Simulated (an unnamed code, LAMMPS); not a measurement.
# A ladder of settings on amorphous 57SiO2-30PbO-13Na2O (mol %) (62 atoms), part 2 of 3

One fixed geometry of amorphous 57SiO2-30PbO-13Na2O (mol %) (62 atoms) is solved on a ladder of settings. A setting counts as converged where the r.m.s. difference of forces stays under 1 % of the r.m.s. force.

unnamed code; Kohn-Sham DFT, PBE, PAW (set soft_2), plane waves.

The cell: 13 Si, 7 Pb, 6 Na and 36 O. The quench rate of 10 K/ps is many orders above laboratory rates. The network of bonds at the start is that of the classical potential that made the cell. No spin–orbit coupling is included.

So far. Step 4 (Γ point alone): Forces differ from the reference by 23 meV/Å r.m.s., 2.5 % of their size, over a tolerance of 1 %; the energy by -2.0 meV/atom and the gap by +0.26 eV. The setting is coarser than the default on purpose.

### Step 5. Functional revPBE

This functional strengthens the gradient correction of exchange, which tends to weaken binding against PBE.

This step: Kohn-Sham DFT, revPBE, PAW (set soft_2), plane waves (unnamed code).

Input file input.yaml:

```yaml
crystal:
  lattice:
    - [9.17875, 0.0, 0.0]
    - [0.0, 9.17875, 0.0]
    - [0.0, 0.0, 9.17875]
  atoms:
    [... the 62 atom lines of step 3 ...]
kpoints:
  mp_grid: { grid: [2, 2, 2] }
hamiltonian:
  xc: revpbe
scf:
  occupations: { method: gaussian, width: 0.05 }
output:
  forces: true
  stress: true
  populations: true
  dos:
    method: { smearing: { sigma: 0.1 } }
    de: 0.1
    projected: { site_lists: { Na: [Na], O: [O], Pb: [Pb], Si: [Si] } }
  eigenvalues: true
```

Run with:

```console
dft run input.yaml --threads 4 --pin off --max-ram 8192MiB --backend cpu --events-out ev --progress --plain --runs-dir out
```

Numbers of over 12 decimals in the logs are rounded to 6 here.

Log:

```text
[...]
Crystal: 62 atoms, lattice volume = 773.305 Å³
Basis set: ecut = 420 eV, 15203 PW (Γ), exchange–correlation on 128×128×128 points (8 copies of the dense FFT grid, shifted against one another)
Bands: 272, of which v1, the nominal top of the filled ones, is band 210 counted from 1 (209 counted from 0)
Symmetry: 1 space group operations
[...]
k-points: 8
[...]
SCF iter   1: F=—  HF=-121159.222961 eV  |F-HF|=—  |Δ(HF+E_count)|=         —  Δρ=4.06e-3  dr2=1.75e-1  ethr=1.77e-3  ⟨swp⟩=6.0  Hψ=9888  notcnv=0  defer=239
[...]
SCF iter   9: F=—  HF=-121159.191945 eV  |F-HF|=—  |Δ(HF+E_count)|=   8.46e-7  Δρ=4.04e-6  dr2=1.28e-7  ethr=1.56e-10  ⟨swp⟩=2.0  Hψ=3358  notcnv=0  defer=438
SCF iter  10: F=-121159.191945 eV  HF=-121159.191945 eV  |F-HF|=3.42e-9  |Δ(HF+E_count)|=   1.21e-7  Δρ=2.12e-6  dr2=3.32e-8  ethr=2.38e-11  ⟨swp⟩=13.8  Hψ=12336  notcnv=0
SCF 1 converged in 10 iterations: F = -121159.191945 eV  dr2 = 3.32e-8
[...]
SCF converged after 10 iterations
Free energy (F): -121159.191945 eV
[...]
Internal energy: -121159.191945 eV  (E = F + TS)
E sigma→0 (E₀):  -121159.191945 eV
Fermi energy:    8.767409 eV
[...]
Σ components = -121159.191945   (vs F -121159.191945, Δ=0.00e0)
--- Forces (eV/Å), atoms counted from 1 ---
  atom   1  Si     0.67094466    -0.26968007     1.92621431
  atom   2  Si     0.39332217     0.30705654     1.33715573
  atom   3  Si    -0.34575433    -0.43777062     1.05232970
  atom   4  Si    -0.19978218     0.00225481    -0.26973786
[...]
atom  62  O      1.97374478     0.33390373    -1.12783707
  max |Σ_I F_I| component: 1.23e-4 eV/Å
--- Stress (GPa, compression-positive) ---
       12.439494      -0.816079       0.043320
       -0.816079      11.828186      -1.061410
        0.043321      -1.061410      13.113185
  P = ⅓ Tr σ = 12.4603 GPa (124.603 kbar)
--- Band table (eV; the first three rows and the last of 8) ---
[...]
--- Löwdin populations: 62 sites ---
  site symbol       q [e]
     0     Si      2.3580
     1     Si      2.2685
     2     Si      2.2985
[...]
61      O      6.9810
  spilling = 0.008662 (of n_electrons = 420.000000)
```

It took 35 s on 4 threads of AMD EPYC 9R14 (Zen 4), shared host; peak memory 4.7 GiB; 2.2 min of CPU time.

Forces differ from the reference by 38 meV/Å r.m.s., 4.2 % of their size; the pressure by +2.9 GPa and the gap by +0.070 eV.

### Step 6. Cutoff 600 eV

A higher cutoff tests whether the basis of the reference is converged. It goes from 420 to 600 eV.

This step: Kohn-Sham DFT, PBE, PAW (set soft_2), plane waves (unnamed code).

input.yaml, the sections that differ from step 5:

```yaml
hamiltonian:
  xc: pbe
output:
  forces: true
  stress: true
  populations: true
  dos:
    method: { smearing: { sigma: 0.08 } }
    de: 0.1
    projected: { site_lists: { Na: [Na], O: [O], Pb: [Pb], Si: [Si] } }
  eigenvalues: true
basis:
  ecutwfc: "600 eV"
# crystal, kpoints, scf: as in step 5
```

Log:

```text
[...]
Crystal: 62 atoms, lattice volume = 773.305 Å³
Basis set: ecut = 600 eV, 25725 PW (Γ), exchange–correlation on 150×150×150 points (8 copies of the dense FFT grid, shifted against one another)
Bands: 272, of which v1, the nominal top of the filled ones, is band 210 counted from 1 (209 counted from 0)
Symmetry: 1 space group operations
[...]
k-points: 8
[...]
SCF iter   1: F=—  HF=-120998.861645 eV  |F-HF|=—  |Δ(HF+E_count)|=         —  Δρ=2.78e-3  dr2=1.02e-1  ethr=1.77e-3  ⟨swp⟩=6.0  Hψ=9947  notcnv=0  defer=269
[...]
SCF iter   8: F=—  HF=-120998.840373 eV  |F-HF|=—  |Δ(HF+E_count)|=   4.14e-7  Δρ=6.47e-6  dr2=2.83e-7  ethr=4.75e-10  ⟨swp⟩=2.0  Hψ=3083  notcnv=0  defer=409
SCF iter   9: F=-120998.840373 eV  HF=-120998.840373 eV  |F-HF|=1.47e-8  |Δ(HF+E_count)|=   1.69e-7  Δρ=2.21e-6  dr2=3.59e-8  ethr=2.38e-11  ⟨swp⟩=13.9  Hψ=12586  notcnv=0
SCF 1 converged in 9 iterations: F = -120998.840373 eV  dr2 = 3.59e-8
[...]
SCF converged after 9 iterations
Free energy (F): -120998.840373 eV
[...]
Internal energy: -120998.840373 eV  (E = F + TS)
E sigma→0 (E₀):  -120998.840373 eV
Fermi energy:    8.599477 eV
[...]
Σ components = -120998.840373   (vs F -120998.840373, Δ=0.00e0)
--- Forces (eV/Å), atoms counted from 1 ---
  atom   1  Si     0.62444196    -0.29470038     1.91243941
  atom   2  Si     0.39066334     0.32458764     1.32208314
  atom   3  Si    -0.32720067    -0.44419659     1.04464928
  atom   4  Si    -0.19973917     0.01138026    -0.27634403
[...]
atom  62  O      1.93641979     0.34897322    -1.07103141
  max |Σ_I F_I| component: 2.46e-5 eV/Å
--- Stress (GPa, compression-positive) ---
        9.599653      -0.828017       0.040930
       -0.828017       8.945912      -1.075862
        0.040931      -1.075862      10.220850
  P = ⅓ Tr σ = 9.5888 GPa (95.888 kbar)
--- Band table (eV; the first three rows and the last of 8) ---
[...]
--- Löwdin populations: 62 sites ---
  site symbol       q [e]
     0     Si      2.3701
     1     Si      2.2813
     2     Si      2.3109
[...]
61      O      6.9713
  spilling = 0.008742 (of n_electrons = 420.000000)
```

Run time: 57 s. Hardware: 4 threads; peak memory 6.7 GiB.

Forces differ from the reference by 0.47 meV/Å r.m.s., 0.051 % of their size, well within a tolerance of 1 %; the energy by -3.3 meV/atom. It took 57 s and 9 cycles; the reference's time can't be set against it, since the two runs asked for unlike analyses.

### Step 7. Dispersion D3(BJ)+ATM

Semilocal functionals miss long-range dispersion, so a term for it is added. Such a term doesn't depend on the density, so the levels stay.

This step: Kohn-Sham DFT, PBE+D3(BJ) with three-body term, PAW (set soft_2), plane waves (unnamed code).

input.yaml: that of step 6 with these lines changed.

```diff
@@ -11,2 +11,3 @@
   xc: pbe
+  dispersion: d3bjatm
 scf:
@@ -18,3 +19,3 @@
   dos:
-    method: { smearing: { sigma: 0.08 } }
+    method: { smearing: { sigma: 0.15 } }
     de: 0.1
@@ -22,3 +23 @@
   eigenvalues: true
-basis:
-  ecutwfc: "600 eV"
```

Log:

```text
[...]
Crystal: 62 atoms, lattice volume = 773.305 Å³
Basis set: ecut = 420 eV, 15203 PW (Γ), exchange–correlation on 128×128×128 points (8 copies of the dense FFT grid, shifted against one another)
Bands: 272, of which v1, the nominal top of the filled ones, is band 210 counted from 1 (209 counted from 0)
Symmetry: 1 space group operations
[...]
k-points: 8
[...]
SCF iter   1: F=—  HF=-121010.753086 eV  |F-HF|=—  |Δ(HF+E_count)|=         —  Δρ=2.70e-3  dr2=1.02e-1  ethr=1.77e-3  ⟨swp⟩=6.0  Hψ=9868  notcnv=0  defer=244
[...]
SCF iter   8: F=—  HF=-121010.733291 eV  |F-HF|=—  |Δ(HF+E_count)|=   4.45e-7  Δρ=6.53e-6  dr2=2.90e-7  ethr=5.12e-10  ⟨swp⟩=2.0  Hψ=3083  notcnv=0  defer=402
SCF iter   9: F=-121010.733291 eV  HF=-121010.733291 eV  |F-HF|=1.27e-8  |Δ(HF+E_count)|=   1.66e-7  Δρ=2.50e-6  dr2=4.39e-8  ethr=2.38e-11  ⟨swp⟩=13.6  Hψ=12666  notcnv=0
SCF 1 converged in 9 iterations: F = -121010.733291 eV  dr2 = 4.39e-8
[...]
SCF converged after 9 iterations
Free energy (F): -121010.733291 eV
[...]
Internal energy: -121010.733291 eV  (E = F + TS)
E sigma→0 (E₀):  -121010.733291 eV
Fermi energy:    8.599214 eV
[...]
Σ components = -121010.733291   (vs F -121010.733291, Δ=0.00e0)
--- Forces (eV/Å), atoms counted from 1 ---
  atom   1  Si     0.63350094    -0.29792097     1.92399245
  atom   2  Si     0.39040515     0.32692357     1.33018903
  atom   3  Si    -0.33487687    -0.43250737     1.03509543
  atom   4  Si    -0.18737773     0.00837765    -0.27953555
[...]
atom  62  O      1.93531545     0.34520090    -1.06820165
  max |Σ_I F_I| component: 3.70e-5 eV/Å
--- Stress (GPa, compression-positive) ---
        7.207989      -0.841243       0.026662
       -0.841244       6.562774      -1.062559
        0.026662      -1.062559       7.824378
  P = ⅓ Tr σ = 7.1984 GPa (71.984 kbar)
--- Band table (eV; the first three rows and the last of 8) ---
[...]
--- Löwdin populations: 62 sites ---
  site symbol       q [e]
     0     Si      2.3694
     1     Si      2.2806
     2     Si      2.3101
[...]
61      O      6.9720
  spilling = 0.008708 (of n_electrons = 420.000000)
```

Wall time 34 s (4 threads); peak memory 4.7 GiB; 2.2 min of CPU time.

Forces differ from the reference by 6.1 meV/Å r.m.s., 0.67 % of their size; the pressure by -2.4 GPa.

### Step 8. Support functions low

With localised support functions most steps grow linearly with size, though the diagonalisation grows faster unless the density matrix is cut; this run measures error and cost at this size. The level low gives here a grid of 54×54×54 points and a radius of 3.59 Å.

This step: Kohn-Sham DFT, PBE, PAW (set soft_2), localised support functions (low) (unnamed code).

input.yaml, the sections that differ from step 7:

```yaml
hamiltonian:
  xc: pbe
scf:
  occupations: { method: gaussian, width: 0.05 }
  eigensolver: { kind: { support_functions: { accuracy: low } } }
  max_iter: 150
output:
  forces: true
  stress: true
# crystal, kpoints: as in step 7
```

Log:

```text
Warning: scf.eigensolver.kind.support_functions: disabling space-group detection — the functions' gradient is summed over unrotated k-points, so no spatial operation reduces the k-mesh or symmetrises the density; time reversal is kept, so that k and −k are solved as one point where they differ and the mesh holds both, and exact exchange and, on two spinor components, a DFT+U term hold to it where the run has them: [...]
settings of this run that can trade accuracy for cost: scf.eigensolver.kind.support_functions; scf.eigensolver.kind.support_functions.accuracy: low [...]
[...]
Crystal: 62 atoms, lattice volume = 773.305 Å³
Basis set: ecut = 420 eV, 15203 PW (Γ), exchange–correlation on 144×144×144 points (8 copies of the dense FFT grid, shifted against one another)
Bands: 252, of which v1, the nominal top of the filled ones, is band 210 counted from 1 (209 counted from 0)
Symmetry: 1 space group operations
k-points: 8
[...]
Eigensolver: Support functions (low, 54×54×54 points, laid for a spacing of at most 0.186952 Å, radius 3.591002 Å, 2 species' potentials softened for the grid, 4 wholly corrected for its errors in the mean over positions, 4 with the egg-box correction, energy correction by stochastic trace)
[...]
SCF iter   1: F=—  HF=-120991.710369 eV  |F-HF|=—  |Δ(HF+E_count)|=         —  Δρ=1.08e-1  dr2=1.09e2  ethr=1.00e-1
[...]
SCF iter  11: F=—  HF=-120998.878256 eV  |F-HF|=—  |Δ(HF+E_count)|=   2.66e-3  Δρ=4.93e-5  dr2=2.18e-5  ethr=2.14e-8  κ⁻¹=1.0e-5(r=7)
SCF iter  12: F=-120998.880309 eV  HF=-120998.880313 eV  |F-HF|=3.99e-6  |Δ(HF+E_count)|=   2.06e-3  Δρ=2.99e-5  dr2=8.41e-6  ethr=5.18e-9
SCF 1 converged in 12 iterations: F = -120998.903962 eV  dr2 = 8.41e-6
[...]
SCF converged after 12 iterations
Stability not checked: this state was not tested for a lower state beside it, because the mixer in use, unlike msr1, does not test its closes by its own steps (another_mixer; see scf.mixing.algorithm and scf.lower_state_search)
Free energy (F): -120998.903962 eV
[...]
Internal energy: -120998.903962 eV  (E = F + TS)
E sigma→0 (E₀):  -120998.903962 eV
Fermi energy:    8.599645 eV
[...]
Σ components = -120998.903962   (vs F -120998.903962, Δ=0.00e0)
--- Forces (eV/Å), atoms counted from 1 ---
  atom   1  Si     0.62499704    -0.29492215     1.91189679
  atom   2  Si     0.39054400     0.32465189     1.32320725
  atom   3  Si    -0.32776524    -0.44511999     1.04536477
  atom   4  Si    -0.19977558     0.01143545    -0.27591804
[...]
atom  62  O      1.93550162     0.34971417    -1.07026020
  max |Σ_I F_I| component: 2.83e-3 eV/Å
--- Stress (GPa, compression-positive) ---
        9.598877      -0.829010       0.040474
       -0.829010       8.943239      -1.077230
        0.040475      -1.077231      10.217644
  P = ⅓ Tr σ = 9.5866 GPa (95.866 kbar)
--- Band table (eV; the first three rows and the last of 8) ---
[...]
guard bands above this table: 36 of the run's 252 bands (output.publish_guard_bands: true publishes all)
[...]
```

It took 69 s on 4 threads; peak memory 2.2 GiB.

The program notes that the band table was not solved further than the SCF left it and it switched symmetry off.

Keys that differ from the reference: support_functions.accuracy = "low" and scf.max_iter = 150.

Forces differ from the reference by 0.72 meV/Å r.m.s., 0.079 % of their size, well within a tolerance of 1 %; the energy by -4.4 meV/atom. It took 69 s and 12 cycles; the reference's time can't be set against it, since the two runs asked for unlike analyses.

### Step 9. Cutoff 200 eV

A lower cutoff means fewer plane waves; the question is what that does to the forces. It goes from 420 to 200 eV.

This step: Kohn-Sham DFT, PBE, PAW (set soft_2), plane waves (unnamed code).

input.yaml, the sections that differ from step 8:

```yaml
scf:
  occupations: { method: gaussian, width: 0.05 }
output:
  forces: true
  stress: true
  populations: intrinsic
  dos:
    method: { smearing: { sigma: 0.15 } }
    de: 0.1
    projected: { site_lists: { Na: [Na], O: [O], Pb: [Pb], Si: [Si] } }
  eigenvalues: true
basis:
  ecutwfc: "200 eV"
# crystal, kpoints, hamiltonian: as in step 8
```

Log:

```text
Warning: basis.ecutwfc = 200 eV is below the records' recommended 420 eV, and the density's cutoff is lower with it unless basis.ecutrho_ratio is high enough to keep the records' density cutoff: compare with a run at a higher cutoff
[...]
Crystal: 62 atoms, lattice volume = 773.305 Å³
Basis set: ecut = 200 eV, 4945 PW (Γ), exchange–correlation on 90×90×90 points (8 copies of the dense FFT grid, shifted against one another)
Bands: 272, of which v1, the nominal top of the filled ones, is band 210 counted from 1 (209 counted from 0)
Symmetry: 1 space group operations
[...]
k-points: 8
[...]
SCF iter   1: F=—  HF=-120724.828053 eV  |F-HF|=—  |Δ(HF+E_count)|=         —  Δρ=1.40e-1  dr2=6.28e1  ethr=1.77e-3  ⟨swp⟩=6.0  Hψ=9369  notcnv=0  defer=183
[...]
SCF iter  11: F=-120702.537518 eV  HF=-120702.537518 eV  |F-HF|=4.95e-10  |Δ(HF+E_count)|=   3.52e-8  Δρ=1.61e-6  dr2=1.95e-8  ethr=2.38e-11  ⟨swp⟩=13.5  Hψ=10859  notcnv=0
SCF 1 converged in 11 iterations: F = -120702.537518 eV  dr2 = 1.95e-8
[...]
SCF converged after 11 iterations
Free energy (F): -120702.537518 eV
[...]
Internal energy: -120702.537518 eV  (E = F + TS)
E sigma→0 (E₀):  -120702.537518 eV
Fermi energy:    8.729436 eV
[...]
--- Forces (eV/Å), atoms counted from 1 ---
  atom   1  Si     0.51906665     0.08501459     1.33315153
  atom   2  Si     0.38254824    -0.17966194     1.38402047
  atom   3  Si    -0.68924395    -0.28609386     0.54272816
  atom   4  Si    -0.30781871    -0.09499702     0.41454805
  atom   5  Si     0.52761423     1.31626495    -0.87905100
  atom   6  Si    -1.00286550     0.91803188    -0.76567698
  atom   7  Si    -0.70083618    -0.35036128     0.36852822
  atom   8  Si    -0.32924213    -1.10906881     0.46999091
  atom   9  Si     0.22956338     1.86516561     0.17263360
  atom  10  Si    -0.60452787    -0.13156493     0.18521537
  atom  11  Si     0.18751120    -0.05844276    -0.67513124
  atom  12  Si     0.73108874    -1.25695723     0.20684859
  atom  13  Si     0.87547521     0.08304320    -0.65353152
  atom  14  Pb     2.02058051    -0.44182015     0.93451607
[...]
atom  61  O      0.10689697    -0.88944490    -0.96646794
  atom  62  O      1.88606506     0.18784779    -1.11728659
  max |Σ_I F_I| component: 2.66e-3 eV/Å
--- Stress (GPa, compression-positive) ---
        9.020655      -0.946544       0.146764
       -0.946547       9.079854      -1.006176
        0.146763      -1.006176       9.045289
  P = ⅓ Tr σ = 9.0486 GPa (90.486 kbar)
--- Band table (eV; the first three rows and the last of 8) ---
[...]
--- intrinsic populations: 62 sites ---
  site symbol       q [e]
     0     Si      2.3176
     1     Si      2.2216
     2     Si      2.2507
[...]
61      O      7.1049
  spilling = -0.000000 (of n_electrons = 420.000000)
```

The job ended after 14 s (4 threads; peak memory 1.9 GiB; 53 s of CPU time).

The program notes that the cutoff lies under the one recommended for these potentials.

Forces differ from the reference by 314 meV/Å r.m.s., 34 % of their size, far over a tolerance of 1 %; the energy by +4776 meV/atom, the pressure by -0.54 GPa and the gap by -0.081 eV. The setting is coarser than the default on purpose.

### Step 10. Functional RPBE

This functional strengthens the gradient correction of exchange, which tends to weaken binding against PBE.

This step: Kohn-Sham DFT, RPBE, PAW (set soft_2), plane waves (unnamed code).

input.yaml, the sections that differ from step 9:

```yaml
hamiltonian:
  xc: rpbe
output:
  forces: true
  stress: true
  populations: true
  dos:
    method: { smearing: { sigma: 0.08 } }
    de: 0.1
    projected: { site_lists: { Na: [Na], O: [O], Pb: [Pb], Si: [Si] } }
  eigenvalues: true
# crystal, kpoints, scf: as in step 9
# basis: removed
```

Log:

```text
[...]
Crystal: 62 atoms, lattice volume = 773.305 Å³
Basis set: ecut = 420 eV, 15203 PW (Γ), exchange–correlation on 128×128×128 points (8 copies of the dense FFT grid, shifted against one another)
Bands: 272, of which v1, the nominal top of the filled ones, is band 210 counted from 1 (209 counted from 0)
Symmetry: 1 space group operations
[...]
k-points: 8
[...]
SCF iter   1: F=—  HF=-121222.722221 eV  |F-HF|=—  |Δ(HF+E_count)|=         —  Δρ=4.81e-3  dr2=2.28e-1  ethr=1.77e-3  ⟨swp⟩=6.0  Hψ=9872  notcnv=0  defer=241
[...]
SCF iter   9: F=—  HF=-121222.680009 eV  |F-HF|=—  |Δ(HF+E_count)|=   1.11e-6  Δρ=4.48e-6  dr2=1.50e-7  ethr=1.63e-10  ⟨swp⟩=2.0  Hψ=3416  notcnv=0  defer=450
SCF iter  10: F=-121222.680009 eV  HF=-121222.680009 eV  |F-HF|=1.06e-9  |Δ(HF+E_count)|=   1.41e-7  Δρ=2.35e-6  dr2=3.99e-8  ethr=2.38e-11  ⟨swp⟩=13.9  Hψ=12416  notcnv=0
SCF 1 converged in 10 iterations: F = -121222.680009 eV  dr2 = 3.99e-8
[...]
SCF converged after 10 iterations
Free energy (F): -121222.680009 eV
[...]
Internal energy: -121222.680009 eV  (E = F + TS)
E sigma→0 (E₀):  -121222.680009 eV
Fermi energy:    8.821583 eV
[...]
Σ components = -121222.680009   (vs F -121222.680009, Δ=0.00e0)
--- Forces (eV/Å), atoms counted from 1 ---
  atom   1  Si     0.68060902    -0.27001778     1.93081228
  atom   2  Si     0.38908327     0.30841770     1.33903130
  atom   3  Si    -0.34908226    -0.44070730     1.05466497
  atom   4  Si    -0.19497145     0.00351781    -0.26971902
[...]
atom  62  O      2.00106674     0.33154384    -1.15165500
  max |Σ_I F_I| component: 1.34e-4 eV/Å
--- Stress (GPa, compression-positive) ---
       13.367059      -0.816224       0.044330
       -0.816225      12.752129      -1.055487
        0.044330      -1.055487      14.052324
  P = ⅓ Tr σ = 13.3905 GPa (133.905 kbar)
--- Band table (eV; the first three rows and the last of 8) ---
[...]
--- Löwdin populations: 62 sites ---
  site symbol       q [e]
     0     Si      2.3541
     1     Si      2.2644
     2     Si      2.2945
[...]
61      O      6.9835
  spilling = 0.008650 (of n_electrons = 420.000000)
```

Run time: 35 s. Hardware: 4 threads; peak memory 4.6 GiB.

Forces differ from the reference by 52 meV/Å r.m.s., 5.6 % of their size; the pressure by +3.8 GPa and the gap by +0.093 eV.

(Part 2 of 3 ends here.)

[Logs are printed without paths, hosts, clocks, repeated set-up lines and the standing remarks that a program may print on its own settings, such as how far it seeks lower states.]

[Hosts, paths, dates, database ids (printed as entryN), source tags and the programs' standing remarks are cut or masked in the printed files.]
